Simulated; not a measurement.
# TaN/AlN/NbN: conductance against the thickness of the layer, part 4 of 7

Wanted: T(E), the conductance and its decay constant for TaN/AlN/NbN. The lower electrode is TaN rock salt(111), the upper one NbN rock salt(111); the barrier is AlN zinc blende(111) (whole bilayers). In the first transport cell, after relaxation, the nearest pair of electrode and barrier is Ta–N at 2.07 Å, along the normal, at the lower face and N–Al at 1.89 Å, along the normal, at the upper one. All share a net of side 3.118 Å, which strains the lower electrode by -0.2 %, the upper one by -0.2 % and the barrier by +0.2 %, against typed lattice constants near PBE's. The first steps treat the bulk electrodes alone.

PBE DFT, plane waves, PAW files (the session's first sound run).

So far, transmission at the Fermi level (a spin, zone mean): step 5 (T(E) of the junction) 0.00246. Also channels of the lower lead: step 5 1.88.

## (6) Conductance on a fine mesh, atomic planes in the barrier 4, gap between the electrodes 7.08 Å

Level of this step: PBE DFT, plane waves, PAW files; ballistic transmission by layer matching between semi-infinite leads.

System of this step: TaN/AlN/NbN. The cell holds 34 atoms: 8 Ta, 17 N, 2 Al and 7 Nb. Its edges and angles: a = 3.118 Å, b = 3.118 Å, c = 56.805 Å, α = 90.0°, β = 90.0°, γ = 120.0°. Regions: left electrode, 15 atoms (8 Ta and 7 N); barrier, 4 atoms (2 N and 2 Al); right electrode, 15 atoms (8 N and 7 Nb). Vacuum lies along c.

The conductance needs T(E) within ten thermal energies of the Fermi level, on steps under 1.5 kT, and a finer mesh (30×30), since the current can rest on few wavevectors.

The input, input.yaml:

```yaml
crystal:
  lattice:
    - [3.118, 0.0, 0.0]
    - [-1.559, 2.700267209, 0.0]
    - [0.0, 0.0, 56.8048811015]
  atoms:
    - { symbol: Ta, position: [0.33333333, 0.66666667, 0.123228847] }
    - { symbol: "N", position: [0.66666667, 0.33333333, 0.1457064981] }
    - { symbol: Ta, position: [0.0, 0.0, 0.1681841493] }
    - { symbol: "N", position: [0.33333333, 0.66666667, 0.1906618005] }
    - { symbol: Ta, position: [0.66666667, 0.33333333, 0.2131394516] }
    - { symbol: "N", position: [0.0, 0.0, 0.2356171028] }
    - { symbol: Ta, position: [0.33333333, 0.66666667, 0.258094754] }
    - { symbol: "N", position: [0.66666667, 0.33333333, 0.2805724051] }
    - { symbol: Ta, position: [0.0, 0.0, 0.3030500563] }
    - { symbol: "N", position: [0.33333333, 0.66666667, 0.3255277075] }
    - { symbol: Ta, position: [0.66666667, 0.33333333, 0.3480053586] }
    - { symbol: "N", position: [0.0, 0.0, 0.3704830098] }
    - { symbol: Ta, position: [0.33333333, 0.66666667, 0.392960661] }
    - { symbol: "N", position: [0.66666667, 0.33333333, 0.4154383121] }
    - { symbol: Ta, position: [0.0, 0.0, 0.4393179256] }
    - { symbol: "N", position: [0.0, 0.0, 0.4757753457] }
    - { symbol: Al, position: [0.33333333, 0.66666667, 0.4859610154] }
    - { symbol: "N", position: [0.33333333, 0.66666667, 0.5196691507] }
    - { symbol: Al, position: [0.66666667, 0.33333333, 0.5305932884] }
    - { symbol: "N", position: [0.66666667, 0.33333333, 0.5638662865] }
    - { symbol: Nb, position: [0.0, 0.0, 0.5839010186] }
    - { symbol: "N", position: [0.33333333, 0.66666667, 0.6064294905] }
    - { symbol: Nb, position: [0.66666667, 0.33333333, 0.6289579624] }
    - { symbol: "N", position: [0.0, 0.0, 0.6514864342] }
    - { symbol: Nb, position: [0.33333333, 0.66666667, 0.6740149061] }
    - { symbol: "N", position: [0.66666667, 0.33333333, 0.696543378] }
    - { symbol: Nb, position: [0.0, 0.0, 0.7190718499] }
    - { symbol: "N", position: [0.33333333, 0.66666667, 0.7416003218] }
    - { symbol: Nb, position: [0.66666667, 0.33333333, 0.7641287936] }
    - { symbol: "N", position: [0.0, 0.0, 0.7866572655] }
    - { symbol: Nb, position: [0.33333333, 0.66666667, 0.8091857374] }
    - { symbol: "N", position: [0.66666667, 0.33333333, 0.8317142093] }
    - { symbol: Nb, position: [0.0, 0.0, 0.8542426812] }
    - { symbol: "N", position: [0.33333333, 0.66666667, 0.876771153] }
kpoints:
  mp_grid: { grid: [12, 12, 1] }
scf:
  occupations: { method: fermi_dirac, width: 0.1 }
  max_iter: 150
hamiltonian:
  xc: pbe
output:
  transmission:
    kmesh: [30, 30]
    e_range: [-0.26, 0.27]
    de: 0.0375
    leads: [[6, 8], [26, 28]]
```

Started as:

```sh
$ dft run input.yaml --threads 4 --pin off --max-ram 12288MiB --backend cpu --events-out ev --progress --plain --runs-dir out
```

Numbers of over 12 decimals in the logs are rounded to 6 here.

Log:

```text
[...]
Crystal: 34 atoms, lattice volume = 478.265 Å³
Basis set: ecut = 420 eV, 9273 PW (Γ)
Bands: 177, of which v1, the nominal top of the filled ones, is band 143 counted from 1 (142 counted from 0)
Symmetry: 6 space group operations
[...]
k-points: 19 of 144 (time reversal used)
[...]
SCF iter   1: F=—  HF=-118957.029694 eV  |F-HF|=—  |Δ(HF+E_count)|=         —  Δρ=2.13e-2  dr2=5.19e2  ethr=1.77e-3  ⟨swp⟩=7.5  Hψ=15662  notcnv=0
[...]
SCF iter   9: F=-118955.680133 eV  HF=-118955.680133 eV  |F-HF|=1.53e-8  |Δ(HF+E_count)|=   5.09e-8  Δρ=1.00e-6  dr2=1.98e-8  ethr=3.50e-11  ⟨swp⟩=12.0  Hψ=10880  notcnv=0
SCF 1 converged in 9 iterations: F = -118955.680133 eV  dr2 = 1.98e-8
[...]
transmission: 422 of 4186 steps passed
transmission: 844 of 4186 steps passed
[...]
transmission: 4186 of 4186 steps passed
SCF converged after 9 iterations
Free energy (F): -118955.680133 eV
[...]
Internal energy: -118955.199128 eV  (E = F + TS)
E sigma→0 (E₀):  -118955.439630 eV
Entropy (-TS):   -0.481005 eV (-14.147 meV/atom)
Fermi energy:    13.344656 eV
[...]
--- Band table (eV; the first three rows and the last of 19) ---
  k-point 0: bands = [... 139 lower, 12.1270, 12.1270, 12.2816, 12.3612, 12.3637, 12.3637, 12.6071, 12.6071, ... 30 higher]
  k-point 1: bands = [... 139 lower, 12.1768, 12.3734, 12.3987, 12.5217, 12.5701, 12.6248, 12.6397, 12.8259, ... 30 higher]
  k-point 2: bands = [... 139 lower, 12.4826, 12.5607, 12.5612, 12.7312, 12.8487, 13.0293, 13.0826, 13.1391, ... 30 higher]
  k-point 18: bands = [... 139 lower, 13.1207, 13.1676, 13.3224, 13.3905, 13.4959, 13.8285, 13.8648, 13.8755, ... 30 higher]
--- Transmission ---
  basis      : 73 plane waves across, 46 finite elements along
  points     : 91, standing for a mesh of 30 x 30
  filling    : by the input's occupations and mesh, since the crystals that have channels conduct as metals do. If one of these is a semiconductor, that mesh has misplaced its level
[...]
filled         : 16.0 meV under the level at which it is neutral
    channels       : 1.846667e0 a spin
    conductance    : 1.6782e15 S/m² at 300 K; may be off by some 0.0 % by where its bands' edges are placed, 3.4 % from the k-mesh, 0.0 % from the distance to neutral
    slowest decay  : 0.0274 /Å at (0.3333, 0.3333)
  crystal 1  : N1Nb1, at the sites [26, 28], period 2.5595 Å, over 17.92 Å; its Hamiltonian steps by up to 62.8 meV: too much for a lead, lay more layers or, if its atoms are ordered, name the step of that order
[...]
filled         : 23.7 meV under the level at which it is neutral
    channels       : 1.802222e0 a spin
[...]
slowest decay  : 0.0061 /Å at (0.2667, 0.1667)
  junction   : crystal 0 to crystal 1, 17.09 to 40.98 Å
    transmission   : 2.975132e-2 a spin
    conductance    : 2.9469e13 S/m² at 300 K (3.0436e13 on every other point, 2.9763e13 on every other energy)
    error estimate : 1.0 % from the energy spacing and 0.2 % from band edges of the leads and from resonances (wavevectors taken as independent; lower de), 6.5 % from the k-mesh, 88.2 % from the steps of its leads' Hamiltonians or their offsets (lay more layers), 11.6 % from the distance to neutral
    resistance     : 3.3336e-2 Ω µm² beyond half of each lead's own
```

Elapsed: 3.4 min, on 4 threads of Intel Xeon Platinum 8259CL at 2.50GHz (Skylake/Cascade Lake), shared host; peak memory 2.6 GiB.

This step gave:

```
free energy                                         : -118955.6801 eV
Fermi energy                                        : 13.34 eV
transmission at the Fermi level (a spin, zone mean) : 0.02975
channels of the lower lead                          : 1.847
channels of the upper lead                          : 1.802
potential step in the lower lead                    : 18.2 meV
ballistic conductance of the lower lead             : 1.68e15 S/m²
potential step in the upper lead                    : 62.8 meV
ballistic conductance of the upper lead             : 1.66e15 S/m²
junction conductance                                : 2.95e13 S/m²
error estimates by source, in the log's order       : 1, 0.2, 6.5, 88.2, 11.6 %
resistance-area product beyond the leads            : 0.03334 Ω um²
```

One spin. Transmission, zone mean against energy, zero at the Fermi level:

```csv
energy (eV),"transmission, zone mean"
-0.260,0.0156
-0.223,0.0168
-0.185,0.0187
-0.147,0.0209
-0.110,0.0231
-0.072,0.0251
-0.035,0.0268
0.003,0.0298
0.040,0.0377
0.077,0.0474
0.115,0.0553
0.152,0.0570
0.190,0.0393
0.228,0.0250
0.265,0.0180
```

One spin. The open channels, zone mean by energy, zero at the Fermi level:

```csv
energy (eV),lower lead,upper lead
-0.260,1.83,1.77
-0.223,1.83,1.8
-0.185,1.85,1.83
-0.147,1.82,1.84
-0.110,1.85,1.84
-0.072,1.82,1.84
-0.035,1.82,1.76
0.003,1.85,1.80
0.040,1.79,1.82
0.077,1.85,1.83
0.115,1.82,1.82
0.152,1.81,1.86
0.190,1.86,1.84
0.228,1.84,1.84
0.265,1.86,1.89
```

Transmission over k1 and k2. At 0.0025 eV from the Fermi level.

Ten even steps from '0' (0.000) to '9' (0.221), each cell a mean:
```
235851000000476421122001101311
369941000000037875325000000232
356521000000001355532000000011
101000000000000000101000000000
100000000000000000000111000011
100000000000000000000001100000
100000000000000000000000100220
200000000000000000000000012422
452000000000000000000000015511
268200000000000000000000014931
238720000000000000000000003963
223941000000000000000000000395
312651000000000000000000000036
321331000000000000000000000001
103311000000000000000000000000
100000110000000000000000000000
101000110100000000000000000000
100000000100000000000000000000
200000000012443200000000012344
424100000043469852000000014996
211400110032123576300000015963
222421100113322223421101113532
```
Columns: k1 (b1) from -0.5 to 0.467; rows upwards: k2 (b2) from -0.5 to 0.467.

G = 2.9e13 S/m² (1/G = 0.0339 Ω µm²). The largest error estimate is 88 %, from the leads' potential steps. In the worse lead the potential repeats within 63 meV, which the program flags as too much for a lead, so G carries that doubt. By hand, Landauer's formula with T at one energy: G = (e²/h) ΣT / A = 3.874e-5 S × 0.0595 / 8.419 Å² = 2.7e13 S/m², with T summed over both spins. The printed value averages T over the Fermi window and is 1.1 times this.

## (7) Conductance, 36 atoms

System of this step: TaN/AlN/NbN. The cell holds 36 atoms: 8 Ta, 18 N, 3 Al and 7 Nb. Its edges and angles: a = 3.118 Å, b = 3.118 Å, c = 59.345 Å, α = 90.0°, β = 90.0°, γ = 120.0°. Regions: left electrode, 15 atoms (8 Ta and 7 N); barrier, 6 atoms (3 N and 3 Al); right electrode, 15 atoms (8 N and 7 Nb). Vacuum lies along c.

Barrier layers are added or taken out in the middle, and the relaxed faces stay.

The input, input.yaml:

```yaml
crystal:
  lattice:
    - [3.118, 0.0, 0.0]
    - [-1.559, 2.700267209, 0.0]
    - [0.0, 0.0, 59.3446927177]
  atoms:
    - { symbol: Ta, position: [0.33333333, 0.66666667, 0.1179549456] }
    - { symbol: "N", position: [0.66666667, 0.33333333, 0.1394706068] }
    - { symbol: Ta, position: [0.0, 0.0, 0.160986268] }
    - { symbol: "N", position: [0.33333333, 0.66666667, 0.1825019292] }
    - { symbol: Ta, position: [0.66666667, 0.33333333, 0.2040175903] }
    - { symbol: "N", position: [0.0, 0.0, 0.2255332515] }
    - { symbol: Ta, position: [0.33333333, 0.66666667, 0.2470489127] }
    - { symbol: "N", position: [0.66666667, 0.33333333, 0.2685645739] }
    - { symbol: Ta, position: [0.0, 0.0, 0.2900802351] }
    - { symbol: "N", position: [0.33333333, 0.66666667, 0.3115958963] }
    - { symbol: Ta, position: [0.66666667, 0.33333333, 0.3331115575] }
    - { symbol: "N", position: [0.0, 0.0, 0.3546272187] }
    - { symbol: Ta, position: [0.33333333, 0.66666667, 0.3761428799] }
    - { symbol: "N", position: [0.66666667, 0.33333333, 0.3976585411] }
    - { symbol: Ta, position: [0.0, 0.0, 0.4205161639] }
    - { symbol: "N", position: [0.0, 0.0, 0.4554132932] }
    - { symbol: Al, position: [0.33333333, 0.66666667, 0.4651630405] }
    - { symbol: "N", position: [0.33333333, 0.66666667, 0.4974285478] }
    - { symbol: Al, position: [0.66666667, 0.33333333, 0.5080043387] }
    - { symbol: "N", position: [0.66666667, 0.33333333, 0.540226168] }
    - { symbol: Al, position: [0.0, 0.0, 0.5506827786] }
    - { symbol: "N", position: [0.0, 0.0, 0.5825317715] }
    - { symbol: Nb, position: [0.33333333, 0.66666667, 0.6017090647] }
    - { symbol: "N", position: [0.66666667, 0.33333333, 0.6232733716] }
    - { symbol: Nb, position: [0.0, 0.0, 0.6448376785] }
    - { symbol: "N", position: [0.33333333, 0.66666667, 0.6664019854] }
    - { symbol: Nb, position: [0.66666667, 0.33333333, 0.6879662923] }
    - { symbol: "N", position: [0.0, 0.0, 0.7095305992] }
    - { symbol: Nb, position: [0.33333333, 0.66666667, 0.7310949061] }
    - { symbol: "N", position: [0.66666667, 0.33333333, 0.752659213] }
    - { symbol: Nb, position: [0.0, 0.0, 0.7742235199] }
    - { symbol: "N", position: [0.33333333, 0.66666667, 0.7957878268] }
    - { symbol: Nb, position: [0.66666667, 0.33333333, 0.8173521337] }
    - { symbol: "N", position: [0.0, 0.0, 0.8389164406] }
    - { symbol: Nb, position: [0.33333333, 0.66666667, 0.8604807475] }
    - { symbol: "N", position: [0.66666667, 0.33333333, 0.8820450544] }
kpoints:
  mp_grid: { grid: [12, 12, 1] }
scf:
  occupations: { method: fermi_dirac, width: 0.1 }
  max_iter: 150
hamiltonian:
  xc: pbe
output:
  transmission:
    kmesh: [30, 30]
    e_range: [-0.26, 0.27]
    de: 0.0375
    leads: [[6, 8], [28, 30]]
```

Log:

```text
[...]
Crystal: 36 atoms, lattice volume = 499.649 Å³
Basis set: ecut = 420 eV, 9691 PW (Γ)
Bands: 183, of which v1, the nominal top of the filled ones, is band 147 counted from 1 (146 counted from 0)
Symmetry: 6 space group operations
[...]
k-points: 19 of 144 (time reversal used)
[...]
SCF iter   1: F=—  HF=-119881.304014 eV  |F-HF|=—  |Δ(HF+E_count)|=         —  Δρ=2.13e-2  dr2=5.86e2  ethr=1.77e-3  ⟨swp⟩=7.7  Hψ=16296  notcnv=0  defer=1
[...]
SCF iter  10: F=-119879.890056 eV  HF=-119879.890056 eV  |F-HF|=9.81e-9  |Δ(HF+E_count)|=   9.88e-9  Δρ=5.97e-7  dr2=1.21e-8  ethr=3.40e-11  ⟨swp⟩=11.8  Hψ=9703  notcnv=0
SCF 1 converged in 10 iterations: F = -119879.890056 eV  dr2 = 1.21e-8
[...]
transmission: 449 of 4459 steps passed
transmission: 898 of 4459 steps passed
[...]
transmission: 4459 of 4459 steps passed
SCF converged after 10 iterations
Free energy (F): -119879.890056 eV
[...]
Internal energy: -119879.407570 eV  (E = F + TS)
E sigma→0 (E₀):  -119879.648813 eV
Entropy (-TS):   -0.482486 eV (-13.402 meV/atom)
Fermi energy:    13.147357 eV
[...]
--- Band table (eV; the first three rows and the last of 19) ---
  k-point 0: bands = [... 143 lower, 11.9297, 11.9297, 12.0857, 12.1640, 12.1666, 12.1666, 12.4099, 12.4099, ... 32 higher]
  k-point 1: bands = [... 143 lower, 11.9797, 12.1762, 12.2014, 12.3249, 12.3730, 12.4280, 12.4426, 12.6287, ... 32 higher]
  k-point 2: bands = [... 143 lower, 12.2858, 12.3635, 12.3640, 12.5340, 12.6516, 12.8327, 12.8856, 12.9421, ... 32 higher]
  k-point 18: bands = [... 143 lower, 12.9236, 12.9704, 13.1251, 13.1936, 13.3000, 13.6316, 13.6679, 13.6782, ... 32 higher]
--- Transmission ---
  basis      : 73 plane waves across, 49 finite elements along
  points     : 91, standing for a mesh of 30 x 30
[...]
filled         : 15.9 meV under the level at which it is neutral
    channels       : 1.833333e0 a spin
[...]
slowest decay  : 0.0274 /Å at (0.3333, 0.3333)
[...]
filled         : 20.6 meV under the level at which it is neutral
    channels       : 1.788889e0 a spin
[...]
slowest decay  : 0.0057 /Å at (0.2333, 0.1667)
  junction   : crystal 0 to crystal 1, 17.09 to 43.26 Å
    transmission   : 2.258541e-3 a spin
[...]
resistance     : 4.3654e-1 Ω µm² beyond half of each lead's own
```

Elapsed: 3.5 min, on 4 threads; peak memory 2.8 GiB.

This step gave:

| Quantity | Value |
| --- | --- |
| free energy | -119879.8901 eV |
| Fermi energy | 13.15 eV |
| transmission at the Fermi level (a spin, zone mean) | 0.002259 |
| channels of the lower lead | 1.833 |
| channels of the upper lead | 1.789 |
| potential step in the lower lead | 18.3 meV |
| potential step in the upper lead | 24.3 meV |
| junction conductance | 2.29e12 S/m² |
| error estimates by source, in the log's order | 2.3, 1.2, 6.6, 50.2, 13.2 % |
| resistance-area product beyond the leads | 0.4365 Ω um² |

One spin. Transmission, zone mean against energy, zero at the Fermi level:

```csv
energy (eV),"transmission, zone mean"
-0.260,0.00117
-0.223,0.00132
-0.185,0.00143
-0.147,0.00153
-0.110,0.00166
-0.072,0.00184
-0.035,0.00191
0.003,0.00226
0.040,0.00302
0.077,0.00408
0.115,0.00543
0.152,0.00493
0.190,0.00285
0.228,0.00188
0.265,0.00146
```

One spin. The open channels, zone mean by energy, zero at the Fermi level:

```csv
energy (eV),lower lead,upper lead
-0.260,1.83,1.77
-0.223,1.83,1.8
-0.185,1.85,1.83
-0.147,1.82,1.84
-0.110,1.85,1.84
-0.072,1.82,1.84
-0.035,1.82,1.79
0.003,1.83,1.79
0.040,1.79,1.83
0.077,1.85,1.82
0.115,1.82,1.84
0.152,1.81,1.86
0.190,1.86,1.84
0.228,1.84,1.86
0.265,1.86,1.88
```

Transmission over k1 and k2. At 0.0025 eV from the Fermi level.

Ten even steps from '0' (0.00 × 1e-2) to '9' (1.54 × 1e-2), each cell a mean:
```
246841000001366531012111101201
269941000000027885213312112421
245421000000001355422211111221
311100000000000000112102101201
100000000000000000000111121211
100000000000000000000000101201
200000000000000000000000122421
310000000000000000000000022211
342000000000000000000000014411
267200000000001100000000014832
349720000000001110000000012883
224941000000000110000000000395
211541000000000000000000000035
210231000000000000000000000002
313412000000000000000000000000
110310100000000000000000000000
111212110000000000000000000000
210210111110000000000000000000
311210111122332200000000012333
313412121431269852000000013896
210320110121014685300000014974
321323111132222333323100133433
```
Columns: k1 (b1) from -0.5 to 0.467; rows upwards: k2 (b2) from -0.5 to 0.467.

G = 2.3e12 S/m² (1/G = 0.437 Ω µm²), 0.078 times the step before of this kind. The largest error estimate is 50 %, from the leads' potential steps. In the worse lead the potential repeats within 24.3 meV, which the program lets pass, though it still puts 50 % of error on the junction's conductance through them.

[end of part 4 of 7]

[Logs are printed without paths, hosts, clocks, repeated set-up lines and the standing remarks that a program may print on its own settings, such as how far it seeks lower states.]

[Hosts, paths, dates, database ids (printed as entryN), source tags and the programs' standing remarks are cut or masked in the printed files.]
